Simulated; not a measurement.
## Band extrema and thermoelectric coefficients of GaAs (6H polytype, cell built by hand)

How do electrons and holes move in GaAs (6H polytype, cell built by hand)? Find the band edges, their curvature and the transport coefficients against doping.

Method: DFT r2SCAN, scalar-relativistic, plane waves, PAW; PAW set soft_1.

## Step 1: The starting structure

It takes space group P6_3mc (No. 186, hexagonal). Conventional cell: a = 3.998 Å, b = 3.998 Å, c = 19.586 Å, α = 90.00°, β = 90.00°, γ = 120.00°. Nearest to Ga lie 4 As at 2.45 Å. Ga has 4 As at 2.45 Å nearest. As has 4 Ga at 2.45 Å nearest. Nearest to As lie 4 Ga at 2.45 Å. Farther neighbours are not listed.

## Step 2: A first look on a coarse mesh

A cheap first run: it tells metal from semiconductor and sets the mesh and the occupations of what follows.

Input file input.yaml:

```yaml
crystal:
  lattice:
    - [3.998, 0.0, 0.0]
    - [-1.999, 3.46237, 0.0]
    - [0.0, 0.0, 19.58612]
  atoms:
    - { symbol: Ga, position: [0.0, 0.0, 0.0] }
    - { symbol: Ga, position: [0.333333, 0.666667, 0.166667] }
    - { symbol: Ga, position: [0.666667, 0.333333, 0.333333] }
    - { symbol: Ga, position: [0.0, 0.0, 0.5] }
    - { symbol: Ga, position: [0.666667, 0.333333, 0.666667] }
    - { symbol: Ga, position: [0.333333, 0.666667, 0.833333] }
    - { symbol: As, position: [0.0, 0.0, 0.125] }
    - { symbol: As, position: [0.333333, 0.666667, 0.291667] }
    - { symbol: As, position: [0.666667, 0.333333, 0.458333] }
    - { symbol: As, position: [0.0, 0.0, 0.625] }
    - { symbol: As, position: [0.666667, 0.333333, 0.791667] }
    - { symbol: As, position: [0.333333, 0.666667, 0.958333] }
kpoints:
  mp_grid: { grid: [6, 6, 1] }
hamiltonian:
  xc: r2scan
  pseudopotentials: { kind: paw, paw: { folder: soft_1 } }
scf:
  occupations: { method: gaussian, width: 0.1 }
output:
  forces: true
  stress: true
  eigenvalues: true
```

Run with:

```bash
$ dft run input.yaml --threads 4 --pin off --max-ram 10240MiB --backend cpu --events-out ev --progress --plain --runs-dir out
```

Numbers of over 12 decimals in the logs are rounded to 6 here.

The log of the run:

```text
Warning: the atoms were moved onto the symmetric positions of the space group found under crystal.symmetry.tolerance 1.0e-5 (fractional; no operation is sought that the atoms, as they stand in a round, miss by more than twice it, and no atom is moved by as much as it), and the run uses the moved positions. Before a round's move an operation carried an atom to 4.00e-6 Å from where it should land, the largest such dist [...]
Engine: dft, x86_64-unknown-linux-gnu
Pseudopotentials: kind: paw
Pseudopotential: Ga, paw, valence charge 13, recommended cutoff 500 eV (meta_gga), soft_1/Ga.paw
Pseudopotential: As, paw, valence charge 15, recommended cutoff 500 eV (meta_gga), soft_1/As.paw
Functional definition: r2SCAN
  parameter k0 = 0.174
  parameter k1 = 0.065
  parameter a1 = 4.9479
  exchange = r2scan_x(k0 = k0, k1 = k1, a1 = a1)
  correlation = r2scan_c
Crystal: 12 atoms, lattice volume = 271.122 Å³
Basis set: ecut = 500 eV, 6929 PW (Γ), exchange–correlation on 120×120×576 points (64 copies of the dense FFT grid, shifted against one another)
Bands: 101, of which v1, the nominal top of the filled ones, is band 84 counted from 1 (83 counted from 0)
Symmetry: 12 space group operations
Space group: P63mc (ITA 186), of the structure as read, at distance tolerance 6.5e-5 Å
k-points: 7 of 36
Non-local potential: Ga, projectors of the file, l = 0: 2, l = 1: 2, l = 2: 3, l = 3: 1
Non-local potential: As, projectors of the file, l = 0: 2, l = 1: 2, l = 2: 3, l = 3: 1
PAW form: soft (Blöchl's): semilocal exchange-correlation on the pseudo side does not see the compensation charge
PAW frozen core: Ga, regenerated for the run's functional (the file was generated under x = pbe(κ = 0.804, μ = 0.219515), c = pbe(β = 0.066725))
PAW frozen core: As, regenerated for the run's functional (the file was generated under x = pbe(κ = 0.804, μ = 0.219515), c = pbe(β = 0.066725))
PAW one-centre angular grid: Ga, 590 points (default); XC on 160 Gauss nodes
PAW one-centre angular grid: As, 590 points (default); XC on 160 Gauss nodes
Initial density: superposition of atomic densities (chi_scale 0.1, normalization cell, long waves kept (reshape's long-wave potential 0.00 eV rms))
Initial wavefunctions: pseudopotential atomic-orbital guess
Functional: x = r2scan, c = r2scan; τ floored in thin density (d = 2e-4 eV/Å³)
iter 1 solved again at ethr=2.05e-3 eV; its pass at ethr=3.10e-3 eV (dr2=3.44e0 eV) is discarded
SCF iter   1: F=—  HF=-51934.500451 eV  |F-HF|=—  |Δ(HF+E_count)|=         —  Δρ=4.93e-2  dr2=3.44e0  dr2_τ=3.42e-2  ethr=2.05e-3  ⟨swp⟩=1.1  Hψ=3420  notcnv=0
preconditioner: auto → Resta (q_TF=auto, 2.519 Å⁻¹)  ε∞=3.3  [insulator: Δε(μ)=0.848 eV  Ē_g=15.572 eV  σ=0.100 eV  W_gap=1.00  n_scr=80 (ndim 8)  ℏωp=23.4 eV  f_vac=0.005  D(μ)=0.00/eV (n_scr^D=0)  ε∞_Penn≈3.3]
SCF iter   2: F=—  HF=-51934.532290 eV  |F-HF|=—  |Δ(HF+E_count)|=   3.18e-2  Δρ=2.69e-2  dr2=1.19e0  dr2_τ=5.28e-3  ethr=2.05e-3  ⟨swp⟩=2.0  Hψ=826  notcnv=0
SCF iter   3: F=—  HF=-51934.581905 eV  |F-HF|=—  |Δ(HF+E_count)|=   4.96e-2  Δρ=5.36e-3  dr2=7.88e-2  dr2_τ=1.05e-3  ethr=7.07e-4  ⟨swp⟩=2.6  Hψ=1202  notcnv=0
SCF iter   4: F=—  HF=-51934.510044 eV  |F-HF|=—  |Δ(HF+E_count)|=   7.19e-2  Δρ=2.48e-3  dr2=1.33e-2  dr2_τ=1.02e-4  ethr=4.69e-5  ⟨swp⟩=2.0  Hψ=1404  notcnv=0
SCF iter   5: F=—  HF=-51934.515952 eV  |F-HF|=—  |Δ(HF+E_count)|=   5.91e-3  Δρ=5.73e-4  dr2=5.42e-4  dr2_τ=2.13e-5  ethr=7.89e-6  ⟨swp⟩=3.0  Hψ=1295  notcnv=0
SCF iter   6: F=—  HF=-51934.515285 eV  |F-HF|=—  |Δ(HF+E_count)|=   6.67e-4  Δρ=2.31e-4  dr2=7.96e-5  dr2_τ=1.85e-6  ethr=3.23e-7  ⟨swp⟩=2.0  Hψ=1295  notcnv=0
SCF iter   7: F=—  HF=-51934.515421 eV  |F-HF|=—  |Δ(HF+E_count)|=   1.36e-4  Δρ=7.36e-5  dr2=1.18e-5  dr2_τ=1.61e-7  ethr=4.74e-8  ⟨swp⟩=2.0  Hψ=1085  notcnv=0
SCF iter   8: F=—  HF=-51934.515435 eV  |F-HF|=—  |Δ(HF+E_count)|=   1.41e-5  Δρ=1.46e-5  dr2=5.55e-7  dr2_τ=8.51e-9  ethr=7.01e-9  ⟨swp⟩=2.0  Hψ=1085  notcnv=0
SCF iter   9: F=-51934.515435 eV  HF=-51934.515435 eV  |F-HF|=1.75e-10  |Δ(HF+E_count)|=   4.17e-7  Δρ=3.26e-6  dr2=2.43e-8  dr2_τ=2.95e-10  ethr=5.95e-11  ⟨swp⟩=5.1  Hψ=2973  notcnv=0
SCF 1 converged in 9 iterations: F = -51934.515435 eV  dr2 = 2.43e-8
  greatest PAW one-centre occupation: 0.999 electrons in one spin orbital (limit 2), on the As atom at site 9 (counted from 0), in its partial waves of l = 2
SCF converged after 9 iterations
Free energy (F): -51934.515435 eV
Harris-Foulkes:  -51934.515435 eV  (|F-HF|=1.75e-10)
Internal energy: -51934.515435 eV  (E = F + TS)
E sigma→0 (E₀):  -51934.515435 eV
Fermi energy:    8.221375 eV
--- Per-component energies (eV) ---
  E_band       = -2030.758350
  E_kinetic    = 1254.116467
  E_local      = -21983.969417  (includes V_loc(G=0)·N_el)
  E_nonlocal   = -2904.381640
  E_hartree    = 12825.885701
  E_xc         = -741.770960
  E_vxc        = -816.124849  (∫ρ·V_xc dr)
  E_paw        = -24188.134587  (= ΣΔE_a)
  E_vpaw       = -3274.906660  (= ΣTr[D̂ρ^β])
  E_aug_tail   = 0.000314  (compensation charges beyond the density's cutoff)
  E_vtau       = 42.724652  (kinetic-family band-sum trace: ∫τ·v_τ [+ j·A + Jᵃ·Aᵃ] dr)
  E_ewald      = -16183.598556
  E_core_change = -12.662758  (= ΣΔE_core)
  E_smearing   = -0.000000  (= −TS)
  E_closure    = 0.000000  (closes the sum)
  Σ components = -51934.515435   (vs F -51934.515435, Δ=0.00e0)
--- Forces (eV/Å), atoms counted from 1 ---
  atom   1  Ga    -0.00000000    -0.00000000    -0.05018502
  atom   2  Ga     0.00000000     0.00000000     0.04637124
  atom   3  Ga     0.00000000     0.00000000     0.01086739
  atom   4  Ga    -0.00000000     0.00000000    -0.05018502
  atom   5  Ga     0.00000000    -0.00000000     0.04637124
  atom   6  Ga     0.00000000    -0.00000000     0.01086739
  atom   7  As     0.00000000     0.00000000     0.07370102
  atom   8  As    -0.00000000     0.00000000    -0.01455130
  atom   9  As    -0.00000000    -0.00000000    -0.06620928
  atom  10  As     0.00000000     0.00000000     0.07370102
  atom  11  As    -0.00000000    -0.00000000    -0.01455130
  atom  12  As    -0.00000000    -0.00000000    -0.06620928
  max |Σ_I F_I| component: 1.19e-5 eV/Å
--- Stress (GPa, compression-positive) ---
        0.326986       0.000000      -0.000000
       -0.000000       0.326986      -0.000000
       -0.000000      -0.000000       0.579058
  P = ⅓ Tr σ = 0.4110 GPa (4.110 kbar)
--- Band table (eV; the first three rows and the last of 7) ---
  k-point 0: bands = [... 80 lower, 7.3318, 7.6609, 7.7035, 7.7035, 8.7326, 8.9503, 9.1294, 9.3384, ... 13 higher]
  k-point 1: bands = [... 80 lower, 6.8922, 6.9168, 7.2780, 7.3631, 9.9218, 10.0845, 10.1867, 10.5341, ... 13 higher]
  k-point 2: bands = [... 80 lower, 6.2483, 6.2560, 6.5472, 6.7561, 9.3234, 9.3843, 9.8627, 10.1684, ... 13 higher]
  k-point 6: bands = [... 80 lower, 5.1476, 5.6514, 5.7357, 5.7357, 10.2498, 10.2498, 10.2508, 11.6557, ... 13 higher]
```

The job ended after 30 s (4 threads of Intel Xeon at 2.50GHz (Skylake/Cascade Lake), shared host; peak memory 1.3 GiB; 73 s of CPU time).

A gap read on the k-mesh alone can miss the band edges.

This step gave:

- free energy: -51934.5154 eV
- pressure: 0.4110 GPa
- energy per atom: -4327.8763 eV
- volume per atom: 22.59 Å³/atom
- VBM k: 0, 0, 0
- CBM k: 0, 0, 0
- gap on the ground-state mesh: 1.029 eV
- direct gap on the ground-state mesh: 1.029 eV

Force by atom:

```
atom  x (eV/Å)  y (eV/Å)  z (eV/Å)    size
 Ga1    0.0000    0.0000   -0.0502  0.0502
 Ga2    0.0000    0.0000    0.0464  0.0464
 Ga3    0.0000    0.0000    0.0109  0.0109
 Ga4    0.0000    0.0000   -0.0502  0.0502
 Ga5    0.0000    0.0000    0.0464  0.0464
 Ga6    0.0000    0.0000    0.0109  0.0109
 As7    0.0000    0.0000    0.0737  0.0737
 As8    0.0000    0.0000   -0.0146  0.0146
 As9    0.0000    0.0000   -0.0662  0.0662
As10    0.0000    0.0000    0.0737  0.0737
As11    0.0000    0.0000   -0.0146  0.0146
As12    0.0000    0.0000   -0.0662  0.0662
```

The cell starts near rest (0.4 GPa), and the mesh shows a gap of 1.03 eV.

[end of part 1 of 4]

[Launcher and loader lines and one remark on files are left out of these logs.]

[Logs are printed without paths, hosts, clocks, repeated set-up lines and the standing remarks that a program may print on its own settings, such as how far it seeks lower states.]

[Hosts, paths, dates, database ids (printed as entryN), source tags and the programs' standing remarks are cut or masked in the printed files.]
